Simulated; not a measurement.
**Pt(111) slab, 5 layers: phonons and vibrational spectra**

The cell holds 5 atoms: 5 Pt. Its edges and angles: a = 2.738 Å, b = 2.738 Å, c = 41.906 Å, α = 90.0°, β = 90.0°, γ = 120.0°. Vacuum lies along c.

- method: DFT PBE, scalar-relativistic, plane waves, PAW; PAW set soft_1
- program: unnamed code
- settings of one run: cutoff 420 eV, 18×18×1 k-mesh, 2×2×1 q-mesh, Methfessel-Paxton occupations, smearing width 0.2 eV, PAW set soft 1
- cost: 4 runs, 35 min in all on 4 threads of Arm Neoverse V1, shared host (the runs of this entry)
- notes: Values taken over the cell’s volume include its vacuum. The program’s warnings: symmetry narrowed by fft grid and vibrations at or below zero. With no gap, or one that is small against the smearing, the frequencies hang on the k mesh and the smearing, most of all near Kohn anomalies. In a sheet or slab the interpolated bending branch near Γ is rough, since the rotational sum rule isn’t imposed. Spin-orbit coupling is left out, which can matter for the heavy elements here. The starting cell was built on a prototype and not taken from a measurement. The q mesh stands for a supercell only 5.5 Å across, so branches between the solved wavevectors are rough. An optical mode within 15 cm⁻¹ of zero is at the mercy of small errors in the force constants, and even its sign is uncertain. These are harmonic frequencies at zero temperature: anharmonic shifts, linewidths and thermal expansion are left out.
- space group after relaxation (within 0.01 Å): P-3m1
- area per atom: 1.30 Å²
- electronic character: no gap on this mesh
- highest optical mode at the zone centre (no LO-TO term): 171 cm⁻¹
- lowest optical zone-centre mode: -6.0 cm⁻¹
- lowest mode on the q mesh (acoustic modes at Γ apart): -6.0 cm⁻¹
- highest frequency on the path or at a solved wavevector: 198 cm⁻¹
- imaginary modes on the 2×2×1 q mesh: one or more, weakly

No mode is clearly imaginary at the 2 irreducible wavevectors solved, but the lowest, 6.0i cm⁻¹, is too near zero to call. The optical modes at Γ span -6 to 171 cm⁻¹ (negative means imaginary).

[Hosts, paths, dates, database ids (printed as entryN), source tags and the programs' standing remarks are cut or masked in the printed files.]
